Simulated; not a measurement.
# Simulated STM of CO on Rh(111), hcp site

Wanted: filled- and empty-state images of CO on Rh(111), hcp site.

Calculated with an electronic-structure code; plane-wave DFT, PBE-D3(BJ), built-in PAW, in the first sound run; inputs show where later runs differ.

### 1. The starting structure

The cell holds 29 atoms: 27 Rh, 1 O and 1 C. Cell: a = 8.061 Å, b = 8.061 Å, c = 23.988 Å, α = 90.0°, β = 90.0°, γ = 60.0°. Vacuum lies along c.

### 2. Relaxation

The structure is relaxed first, because levels and dipoles at a surface follow the positions of the outer atoms.

File input.yaml:

```yaml
crystal:
  lattice:
    - [8.0610173055, 0.0, 0.0]
    - [4.0305086528, 6.9810457669, 0.0]
    - [0.0, 0.0, 23.9882020458]
  atoms:
    - { symbol: Rh, position: [0.11111111, 0.11111111, 0.354340854] }
    - { symbol: Rh, position: [0.11111111, 0.44444444, 0.354340854] }
    - { symbol: Rh, position: [0.11111111, 0.77777778, 0.354340854] }
    - { symbol: Rh, position: [0.44444444, 0.11111111, 0.354340854] }
    - { symbol: Rh, position: [0.44444444, 0.44444444, 0.354340854] }
    - { symbol: Rh, position: [0.44444444, 0.77777778, 0.354340854] }
    - { symbol: Rh, position: [0.77777778, 0.11111111, 0.354340854] }
    - { symbol: Rh, position: [0.77777778, 0.44444444, 0.354340854] }
    - { symbol: Rh, position: [0.77777778, 0.77777778, 0.354340854] }
    - { symbol: Rh, position: [0.22222222, 0.22222222, 0.4457996061] }
    - { symbol: Rh, position: [0.22222222, 0.55555556, 0.4457996061] }
    - { symbol: Rh, position: [0.22222222, 0.88888889, 0.4457996061] }
    - { symbol: Rh, position: [0.55555556, 0.22222222, 0.4457996061] }
    - { symbol: Rh, position: [0.55555556, 0.55555556, 0.4457996061] }
    - { symbol: Rh, position: [0.55555556, 0.88888889, 0.4457996061] }
    - { symbol: Rh, position: [0.88888889, 0.22222222, 0.4457996061] }
    - { symbol: Rh, position: [0.88888889, 0.55555556, 0.4457996061] }
    - { symbol: Rh, position: [0.88888889, 0.88888889, 0.4457996061] }
    - { symbol: Rh, position: [0.0, 0.0, 0.5372583581] }
    - { symbol: Rh, position: [0.0, 0.33333333, 0.5372583581] }
    - { symbol: Rh, position: [0.0, 0.66666667, 0.5372583581] }
    - { symbol: Rh, position: [0.33333333, 0.0, 0.5372583581] }
    - { symbol: Rh, position: [0.33333333, 0.33333333, 0.5372583581] }
    - { symbol: Rh, position: [0.33333333, 0.66666667, 0.5372583581] }
    - { symbol: Rh, position: [0.66666667, 0.0, 0.5372583581] }
    - { symbol: Rh, position: [0.66666667, 0.33333333, 0.5372583581] }
    - { symbol: Rh, position: [0.66666667, 0.66666667, 0.5372583581] }
    - { symbol: O, position: [0.2222222222, 0.2222222222, 0.645659146] }
    - { symbol: C, position: [0.2222222222, 0.2222222222, 0.5977047391] }
kpoints:
  mp_grid: { grid: [4, 4, 1] }
hamiltonian:
  xc: pbe
  dispersion: d3bj
scf:
  occupations: { method: fermi_dirac, width: 0.1 }
  convergence: { dr2_threshold: 1.0e-08 }
efield:
  axis: 3
  dipole_correction: true
  ramp_position: 0.97
  ramp_width: 0.06
relax:
  f_tol: 0.015
  max_steps: 90
  constraints: [{ sites: [0, 1, 2, 3, 4, 5, 6, 7, 8] }]
output:
  write_potential: true
  write_density: true
  volumetric_format: npy
```

Launch:

```console
> dft run input.yaml --threads 4 --pin off --max-ram 12288MiB --backend cpu --events-out ev --progress --plain --runs-dir out
```

Numbers of over 12 decimals in the logs are rounded to 6 here.

Output:

```text
Engine: dft, aarch64-unknown-linux-gnu
Pseudopotentials: kind: paw
Pseudopotential: Rh, paw, valence charge 17, recommended cutoff 420 eV (normal), Rh.paw
Pseudopotential: O, paw, valence charge 6, recommended cutoff 420 eV (normal), O.paw
Pseudopotential: C, paw, valence charge 4, recommended cutoff 420 eV (normal), C.paw
Functional definition: PBE
  parameter kappa = 0.804
  parameter beta = 0.066725
  exchange = pbe_x(kappa = kappa, mu = beta*pi^2/3)
  correlation = pbe_c(beta = beta)
Crystal: 29 atoms, lattice volume = 1349.920 Å³
Basis set: ecut = 420 eV, 26523 PW (Γ), exchange–correlation on 108×108×324 points (8 copies of the dense FFT grid, shifted against one another)
Bands: 282, of which v1, the nominal top of the filled ones, is band 235 counted from 1 (234 counted from 0)
Symmetry: 6 space group operations
Space group: P3m1 (ITA 156), of the structure as read, at distance tolerance 1.1e-4 Å
k-points: 4 of 16 (time reversal used)
Non-local potential: Rh, projectors of the file, l = 0: 3, l = 1: 2, l = 2: 2, l = 3: 1
Non-local potential: O, projectors of the file, l = 0: 2, l = 1: 2, l = 2: 1
Non-local potential: C, projectors of the file, l = 0: 2, l = 1: 2, l = 2: 1
PAW form: soft (Blöchl's): semilocal exchange-correlation on the pseudo side does not see the compensation charge
PAW one-centre angular grid: Rh, 590 points (default); XC on 64 Gauss nodes
PAW one-centre angular grid: O, 110 points (default); XC on 64 Gauss nodes
PAW one-centre angular grid: C, 110 points (default); XC on 64 Gauss nodes
Initial density: superposition of atomic densities (neutral atoms: chi_scale 0, normalization atom), corrected by the library's trained network
Initial wavefunctions: pseudopotential atomic-orbital guess
Functional: x = pbe(κ = 0.804, μ = 0.219515), c = pbe(β = 0.066725)
SCF iter   1: F=—  HF=-173694.556924 eV  |F-HF|=—  |Δ(HF+E_count)|=         —  Δρ=6.11e-3  dr2=1.16e0  ethr=1.77e-3  p=-0.186 e·Å  D=-2.50e-2 V/Å  ΔV_dip=0.60 eV  dr2_dipole=8.52e-2  V_vac-E_F(+/−)=5.55/4.95 eV  ⟨swp⟩=8.0  Hψ=4874  notcnv=0  defer=24
efield: sawtooth ramp at fractional position 0.9700 (set: `efield.ramp_position`, or a place that a band, a saddle search or an elastic batch's reference lends), width 0.0600; the density the first Hamiltonian is built on has a dipole p = -0.186 e·Å; the dipole correction subtracts the counter field D = -2.50e-2 V/Å, which shifts the + side's vacuum level by +0.60 eV against the − side's; the planar-averaged density in the ramp window peaks in size at 9.8e-6 e/Å³
preconditioner: auto → LDOS  [metal: Δε(μ)=0.018 eV  Ē_g=5.491 eV  σ=0.100 eV  W_gap=0.04  n_scr=262 (ndim 8)  ℏωp=16.1 eV  f_vac=0.651  D(μ)=49.32/eV (n_scr^D=396)  β→1.0]
SCF iter   2: F=—  HF=-173694.526284 eV  |F-HF|=—  |Δ(HF+E_count)|=   3.06e-2  Δρ=3.11e-3  dr2=8.66e-2  ethr=2.47e-4  p=-0.146 e·Å  D=-1.96e-2 V/Å  ΔV_dip=0.47 eV  dr2_dipole=2.20e-5  V_vac-E_F(+/−)=5.57/5.10 eV  ⟨swp⟩=2.0  Hψ=1940  notcnv=0  defer=49
SCF iter   3: F=—  HF=-173694.522832 eV  |F-HF|=—  |Δ(HF+E_count)|=   3.45e-3  Δρ=1.54e-3  dr2=5.56e-2  ethr=1.85e-5  p=-0.146 e·Å  D=-1.95e-2 V/Å  ΔV_dip=0.47 eV  dr2_dipole=3.15e-4  V_vac-E_F(+/−)=5.58/5.11 eV  ⟨swp⟩=2.5  Hψ=2121  notcnv=0  defer=49
SCF iter   4: F=—  HF=-173694.518586 eV  |F-HF|=—  |Δ(HF+E_count)|=   4.25e-3  Δρ=7.35e-4  dr2=1.15e-2  ethr=1.18e-5  p=-0.142 e·Å  D=-1.91e-2 V/Å  ΔV_dip=0.46 eV  dr2_dipole=1.63e-4  V_vac-E_F(+/−)=5.57/5.11 eV  ⟨swp⟩=1.8  Hψ=1303  notcnv=0  defer=49
SCF iter   5: F=—  HF=-173694.518374 eV  |F-HF|=—  |Δ(HF+E_count)|=   2.12e-4  Δρ=1.58e-4  dr2=8.61e-4  ethr=2.45e-6  p=-0.141 e·Å  D=-1.89e-2 V/Å  ΔV_dip=0.45 eV  dr2_dipole=2.14e-6  V_vac-E_F(+/−)=5.57/5.11 eV  ⟨swp⟩=1.8  Hψ=1436  notcnv=0  defer=49
SCF iter   6: F=—  HF=-173694.518548 eV  |F-HF|=—  |Δ(HF+E_count)|=   1.73e-4  Δρ=4.09e-5  dr2=5.35e-5  ethr=1.84e-7  p=-0.141 e·Å  D=-1.89e-2 V/Å  ΔV_dip=0.45 eV  dr2_dipole=9.20e-7  V_vac-E_F(+/−)=5.57/5.11 eV  ⟨swp⟩=2.0  Hψ=1441  notcnv=0  defer=49
SCF iter   7: F=—  HF=-173694.518463 eV  |F-HF|=—  |Δ(HF+E_count)|=   8.50e-5  Δρ=1.18e-5  dr2=2.08e-6  ethr=1.14e-8  p=-0.141 e·Å  D=-1.89e-2 V/Å  ΔV_dip=0.45 eV  dr2_dipole=5.75e-8  V_vac-E_F(+/−)=5.57/5.11 eV  ⟨swp⟩=2.0  Hψ=1723  notcnv=0  defer=49
SCF iter   8: F=—  HF=-173694.521271 eV  |F-HF|=—  |Δ(HF+E_count)|=   2.81e-3  Δρ=3.90e-6  dr2=4.10e-7  ethr=4.43e-10  p=-0.141 e·Å  D=-1.89e-2 V/Å  ΔV_dip=0.45 eV  dr2_dipole=1.41e-8  V_vac-E_F(+/−)=5.57/5.11 eV  ⟨swp⟩=3.0  Hψ=2276  notcnv=0  defer=49
SCF iter   9: F=—  HF=-173694.521272 eV  |F-HF|=—  |Δ(HF+E_count)|=   9.75e-7  Δρ=1.63e-6  dr2=5.60e-8  ethr=8.75e-11  p=-0.141 e·Å  D=-1.89e-2 V/Å  ΔV_dip=0.45 eV  dr2_dipole=2.30e-9  V_vac-E_F(+/−)=5.57/5.11 eV  ⟨swp⟩=2.2  Hψ=1862  notcnv=0  defer=49
SCF iter  10: F=-173694.521273 eV  HF=-173694.521273 eV  |F-HF|=1.62e-7  |Δ(HF+E_count)|=   3.19e-7  Δρ=5.97e-7  dr2=7.65e-9  ethr=2.13e-12  p=-0.141 e·Å  D=-1.89e-2 V/Å  ΔV_dip=0.45 eV  dr2_dipole=5.73e-10  V_vac-E_F(+/−)=5.57/5.11 eV  ⟨swp⟩=9.5  Hψ=7859  notcnv=0
SCF 1 converged in 10 iterations: F = -173694.521273 eV  dr2 = 7.65e-9
  greatest PAW one-centre occupation: 1.000 electrons in one spin orbital (limit 2), on the Rh atom at site 17 (counted from 0), in its partial waves of l = 0
relax step   1: F+E_penalty+E_count = -173694.52127285 eV  Δ(F+E_penalty+E_count) = +0.000e0 eV  max|allowed force component| = 3.507e0 eV/Å  Δτ_max = 0.0000 Å  (10 SCF iters, accepted)
Initial density: handed on by an earlier stage of this run
Initial wavefunctions: those handed on with the density
iter 1 solved again at ethr=1.48e-3 eV; its pass at ethr=3.10e-3 eV (dr2=6.92e0 eV) is discarded
SCF iter   1: F=—  HF=-173694.915296 eV  |F-HF|=—  |Δ(HF+E_count)|=         —  Δρ=1.39e-2  dr2=6.91e0  ethr=1.48e-3  p=-0.141 e·Å  D=-1.89e-2 V/Å  ΔV_dip=0.45 eV  dr2_dipole=1.17e0  V_vac-E_F(+/−)=5.53/5.07 eV  ⟨swp⟩=1.2  Hψ=4187  notcnv=0  defer=54
efield: sawtooth ramp at fractional position 0.9700 (set: `efield.ramp_position`, or a place that a band, a saddle search or an elastic batch's reference lends), width 0.0600; the density the first Hamiltonian is built on has a dipole p = -0.141 e·Å; the dipole correction subtracts the counter field D = -1.89e-2 V/Å, which shifts the + side's vacuum level by +0.45 eV against the − side's; the planar-averaged density in the ramp window peaks in size at 3.6e-6 e/Å³
preconditioner: auto → LDOS  [metal: Δε(μ)=0.023 eV  Ē_g=5.592 eV  σ=0.100 eV  W_gap=0.06  n_scr=262 (ndim 8)  ℏωp=16.1 eV  f_vac=0.656  D(μ)=46.43/eV (n_scr^D=348)  β→1.0]
[...]
SCF iter   4: F=—  HF=-173694.762479 eV  |F-HF|=—  |Δ(HF+E_count)|=   2.80e-3  Δρ=1.13e-5  dr2=1.60e-6  ethr=2.94e-9  p=-0.188 e·Å  D=-2.52e-2 V/Å  ΔV_dip=0.60 eV  dr2_dipole=2.69e-9  V_vac-E_F(+/−)=5.70/5.10 eV  ⟨swp⟩=3.0  Hψ=1959  notcnv=0  defer=53
SCF iter   5: F=—  HF=-173694.762480 eV  |F-HF|=—  |Δ(HF+E_count)|=   8.59e-7  Δρ=3.26e-6  dr2=2.14e-7  ethr=3.41e-10  p=-0.188 e·Å  D=-2.52e-2 V/Å  ΔV_dip=0.60 eV  dr2_dipole=1.03e-11  V_vac-E_F(+/−)=5.70/5.10 eV  ⟨swp⟩=3.0  Hψ=1910  notcnv=0  defer=53
SCF iter   6: F=—  HF=-173694.762481 eV  |F-HF|=—  |Δ(HF+E_count)|=   5.65e-7  Δρ=1.31e-6  dr2=4.05e-8  ethr=4.57e-11  p=-0.188 e·Å  D=-2.52e-2 V/Å  ΔV_dip=0.60 eV  dr2_dipole=5.63e-12  V_vac-E_F(+/−)=5.70/5.10 eV  ⟨swp⟩=2.2  Hψ=1744  notcnv=0  defer=53
SCF iter   7: F=-173694.762481 eV  HF=-173694.762481 eV  |F-HF|=7.37e-8  |Δ(HF+E_count)|=   2.11e-7  Δρ=4.64e-7  dr2=5.15e-9  ethr=2.13e-12  p=-0.188 e·Å  D=-2.52e-2 V/Å  ΔV_dip=0.60 eV  dr2_dipole=2.21e-11  V_vac-E_F(+/−)=5.70/5.10 eV  ⟨swp⟩=9.0  Hψ=7641  notcnv=0
SCF 5 converged in 7 iterations: F = -173694.762481 eV  dr2 = 5.15e-9
relax step   5: F+E_penalty+E_count = -173694.76248119 eV  Δ(F+E_penalty+E_count) = -2.308e-4 eV  max|allowed force component| = 6.390e-3 eV/Å  Δτ_max = 0.0043 Å  (7 SCF iters, accepted)
NSCF: frozen V_eff on 4 k-points
the band table was solved once a step of the walk had ended and its energy, with any forces and stress, was formed, with the checks that follow a solve (4648 applications of the Hamiltonian). They found nothing against the state; the energy, forces and stress were not computed again (output.eigenvalues in the input reference)
WARN: The output density's exchange-correlation potential varies sharply where the density is thin. Do not read a vacuum level from v_tot or v_xc, or from such a field of the output density. On a cell that repeats whose density bears no net charge and no dipole along the vacuum's axis use v_es (v_loc + v_h of the components); under efield.dipole_correction with no amplitude use v_es + v_field, which holds any externa [...]
SCF converged after 7 iterations
Free energy (F): -173694.762481 eV
Harris-Foulkes:  -173694.762481 eV  (|F-HF|=7.37e-8)
Internal energy: -173693.187580 eV  (E = F + TS)
E sigma→0 (E₀):  -173693.975031 eV
Entropy (-TS):   -1.574901 eV (-54.307 meV/atom)
Fermi energy:    2.411691 eV
Dipole field:    D = -0.025221 V/Å  (p = -0.188150 e·Å, saw-weighted, corrected)
Work function:   Φ+ = 5.7027 eV   Φ− = 5.0977 eV
Levels:          The Fermi level and band energies are counted from a zero that moves with the ramp; work functions are not
--- Per-component energies (eV) ---
  E_band       = -11427.537167
  E_kinetic    = 15724.110928
  E_local      = -794603.496394  (includes V_loc(G=0)·N_el)
  E_nonlocal   = 9676.428701
  E_hartree    = 386405.727567
  E_xc         = -6091.372201
  E_vxc        = -7644.539536  (∫ρ·V_xc dr)
  E_paw        = -97113.271463  (= ΣΔE_a)
  E_vpaw       = -7376.773375  (= ΣTr[D̂ρ^β])
  E_aug_tail   = 0.025377  (compensation charges beyond the density's cutoff)
  E_efield     = 0.002373  (sawtooth field / dipole correction)
  E_vefield    = -14.731489  (∫n·V_field dr)
  E_ewald      = 312320.609924
  E_disp       = -11.952391  (pairwise vdW)
  E_smearing   = -1.574901  (= −TS)
  E_closure    = 0.000000  (closes the sum)
  Σ components = -173694.762481   (vs F -173694.762481, Δ=0.00e0)
--- Forces (eV/Å), atoms counted from 1 ---
  atom   1  Rh    -0.04189974    -0.02419082     0.04754282
  atom   2  Rh     0.00000000     0.04838165     0.04754282
  atom   3  Rh    -0.06350269     0.03666329    -0.04777158
  atom   4  Rh     0.04189974    -0.02419082     0.04754282
  atom   5  Rh    -0.01770498    -0.01022197     0.00179403
  atom   6  Rh     0.00000000     0.02044395     0.00179403
  atom   7  Rh    -0.00000000    -0.07332659    -0.04777158
  atom   8  Rh     0.01770498    -0.01022197     0.00179403
  atom   9  Rh     0.06350269     0.03666329    -0.04777158
  atom  10  Rh    -0.00000000     0.00000000    -0.00105179
  atom  11  Rh    -0.00076721    -0.00136811     0.00026797
  atom  12  Rh     0.00080122     0.00134848     0.00026797
  atom  13  Rh    -0.00156843     0.00001963     0.00026797
  atom  14  Rh    -0.00000000    -0.00000000     0.00004487
  atom  15  Rh    -0.00080122     0.00134848     0.00026797
  atom  16  Rh     0.00156843     0.00001963     0.00026797
  atom  17  Rh     0.00076721    -0.00136811     0.00026797
  atom  18  Rh    -0.00000000    -0.00000000    -0.00282268
  atom  19  Rh     0.00108781     0.00062805    -0.00079810
  atom  20  Rh     0.00553407    -0.00319509     0.00110182
  atom  21  Rh    -0.00000000    -0.00125610    -0.00079810
  atom  22  Rh     0.00000000     0.00639019     0.00110182
  atom  23  Rh    -0.00553407    -0.00319509     0.00110182
  atom  24  Rh    -0.00243355     0.00140501     0.00056677
  atom  25  Rh    -0.00108781     0.00062805    -0.00079810
  atom  26  Rh    -0.00000000    -0.00281002     0.00056677
  atom  27  Rh     0.00243355     0.00140501     0.00056677
  atom  28  O      0.00000000     0.00000000    -0.00300969
  atom  29  C      0.00000000     0.00000000    -0.00207779
  max |Σ_I F_I| component: 1.99e-6 eV/Å
--- Band table (eV) ---
  k-point 0: bands = [... 231 lower, 2.2240, 2.2826, 2.3499, 2.3499, 2.3796, 2.3796, 2.3831, 2.4035, ... 43 higher]
  k-point 1: bands = [... 231 lower, 2.2926, 2.3097, 2.3233, 2.3918, 2.4686, 2.4827, 2.5314, 2.5383, ... 43 higher]
  k-point 2: bands = [... 231 lower, 2.1770, 2.2561, 2.3029, 2.5370, 2.5561, 2.6241, 2.6245, 2.6482, ... 43 higher]
  k-point 3: bands = [... 231 lower, 2.3433, 2.3860, 2.4352, 2.4746, 2.4852, 2.5677, 2.5952, 2.6236, ... 43 higher]
--- Relaxed structure (5 steps of the walk, 5 accepted, 0 SCFs on fresh bases) ---
  F+E_penalty+E_count = -173694.76248119 eV   max|allowed force component| = 6.390e-3 eV/Å
  atoms:
    - { symbol: Rh, position: [0.111111, 0.111111, 0.354340854] }
    - { symbol: Rh, position: [0.111111, 0.444444, 0.354340854] }
    - { symbol: Rh, position: [0.111111, 0.777778, 0.354340854] }
    - { symbol: Rh, position: [0.444444, 0.111111, 0.354340854] }
    - { symbol: Rh, position: [0.444444, 0.444444, 0.354340854] }
    - { symbol: Rh, position: [0.444444, 0.777778, 0.354340854] }
    - { symbol: Rh, position: [0.777778, 0.111111, 0.354340854] }
    - { symbol: Rh, position: [0.777778, 0.444444, 0.354340854] }
    - { symbol: Rh, position: [0.777778, 0.777778, 0.354340854] }
    - { symbol: Rh, position: [0.222222, 0.222222, 0.444110] }
    - { symbol: Rh, position: [0.222425, 0.554722, 0.444024] }
    - { symbol: Rh, position: [0.222425, 0.889520, 0.444024] }
    - { symbol: Rh, position: [0.554722, 0.222425, 0.444024] }
    - { symbol: Rh, position: [0.555556, 0.555556, 0.443721] }
    - { symbol: Rh, position: [0.554722, 0.889520, 0.444024] }
    - { symbol: Rh, position: [0.889520, 0.222425, 0.444024] }
    - { symbol: Rh, position: [0.889520, 0.554722, 0.444024] }
    - { symbol: Rh, position: [0.888889, 0.888889, 0.443942] }
    - { symbol: Rh, position: [-0.00190418, -0.00190418, 0.533310] }
    - { symbol: Rh, position: [-0.00426601, 0.335466, 0.536511] }
    - { symbol: Rh, position: [-0.00190418, 0.670475, 0.533310] }
    - { symbol: Rh, position: [0.335466, -0.00426601, 0.536511] }
    - { symbol: Rh, position: [0.335466, 0.335466, 0.536511] }
    - { symbol: Rh, position: [0.333882, 0.666392, 0.533544] }
    - { symbol: Rh, position: [0.670475, -0.00190418, 0.533310] }
    - { symbol: Rh, position: [0.666392, 0.333882, 0.533544] }
    - { symbol: Rh, position: [0.666392, 0.666392, 0.533544] }
    - { symbol: O, position: [0.222222, 0.222222, 0.642473] }
    - { symbol: C, position: [0.222222, 0.222222, 0.592849] }
```

Elapsed: 6.3 min, on 4 threads of Arm Neoverse V1, shared host; peak memory 6.5 GiB; 18 min of CPU time.

This run has no spin polarisation although its electron count is odd.

The steps of the relaxation:

```
step  energy less that of the first step (eV)  largest force component (eV/Å)
   1                                   0.0000                          3.5067
   2                                  -0.1743                          1.1978
   3                                  -0.2335                          0.5363
   4                                  -0.2410                          0.0609
   5                                  -0.2412                          0.0064
```

Forces are held to the 6 operations that the run works with; a distortion that breaks them can't arise in this run.

The atoms that moved most (Å):

```
atom      dx      dy      dz  length
 C29   0.000   0.000  -0.116   0.116
Rh19  -0.023  -0.013  -0.095   0.098
Rh21   0.000   0.027  -0.095   0.098
Rh25   0.023  -0.013  -0.095   0.098
Rh27  -0.003  -0.002  -0.089   0.089
Rh24   0.003  -0.002  -0.089   0.089
Rh26   0.000   0.004  -0.089   0.089
 O28   0.000   0.000  -0.076   0.076
```

This step gave:

```
energy at zero smearing        : -173693.9750 eV
work function, upper face      : 5.703 eV
work function, lower face      : 5.098 eV
dipole along the normal        : -0.1881 e·Å
step between the vacuum levels : 0.6050 eV
```

The relaxation took 5 steps and lowered the energy by 0.24 eV; the largest force on the free atoms ends at 0.0064 eV/Å.

The work function of the upper face is 5.70 eV.

(Part 1 of 3 ends here.)

[Logs are printed without paths, hosts, clocks, repeated set-up lines and the standing remarks that a program may print on its own settings, such as how far it seeks lower states.]

[Hosts, paths, dates, database ids (printed as entryN), source tags and the programs' standing remarks are cut or masked in the printed files.]
